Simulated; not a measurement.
Records of electronic-structure calculations.

### 1T-NbSTe bilayer (AA) in a perpendicular field

The cell holds 6 atoms: 2 Te, 2 Nb and 2 S. Cell: a = 3.539 Å, b = 3.539 Å, c = 27.806 Å, α = 90.0°, β = 90.0°, γ = 120.0°. Regions: layer 1: 1T-NbSTe, 3 atoms (1 Te, 1 Nb and 1 S); layer 2: 1T-NbSTe, 3 atoms (1 Te, 1 Nb and 1 S). Vacuum lies along c.

* method: plane-wave DFT, r2SCAN-D4, built-in PAW (and 2 further levels or steps)
* program: unnamed code
* settings of one run: cutoff 500 eV, 12×12×1 k-mesh, smearing width 0.02585 eV, collinear spin, 2 layers, stack 1T-NbSTe bilayer (AA), PAW set soft 2, starting moments -0.02 0.24 0.02 -0.02 0.2 0.01 μB
* cost: 9 runs, 43 min in all on 4 threads of Arm Neoverse V2, shared host (the runs of this entry)
* notes: The run is spin-polarised, with a total moment of 0.71 μB a cell (absolute 0.83). The program’s warnings: stability check not made and xc potential rough in thin density. There is no gap over 0.03 eV, with or without the field. For an open d or f shell that can be the fault of a semilocal functional without a Hubbard term. Spin-orbit coupling is left out, which matters for the bands of elements this heavy.
* gap without field: none
* work function, upper face: 5.33 eV
* step between the vacuum levels: 0.867 eV
* equivalent conductor thickness, atoms held: 12.1 Å

The induced dipole equals that of a perfect conductor 12.06 Å thick, while the outer atoms lie 9.81 Å apart. The two faces differ: the vacuum level above lies 0.87 eV higher than the one below.

[Hosts, paths, dates, database ids (printed as entryN), source tags and the programs' standing remarks are cut or masked in the printed files.]

[Maps of the electrostatic potential energy from the program leave out the sawtooth potential of an applied field or a dipole correction, so their vacuum need not be flat; planar profiles and work functions include it.]
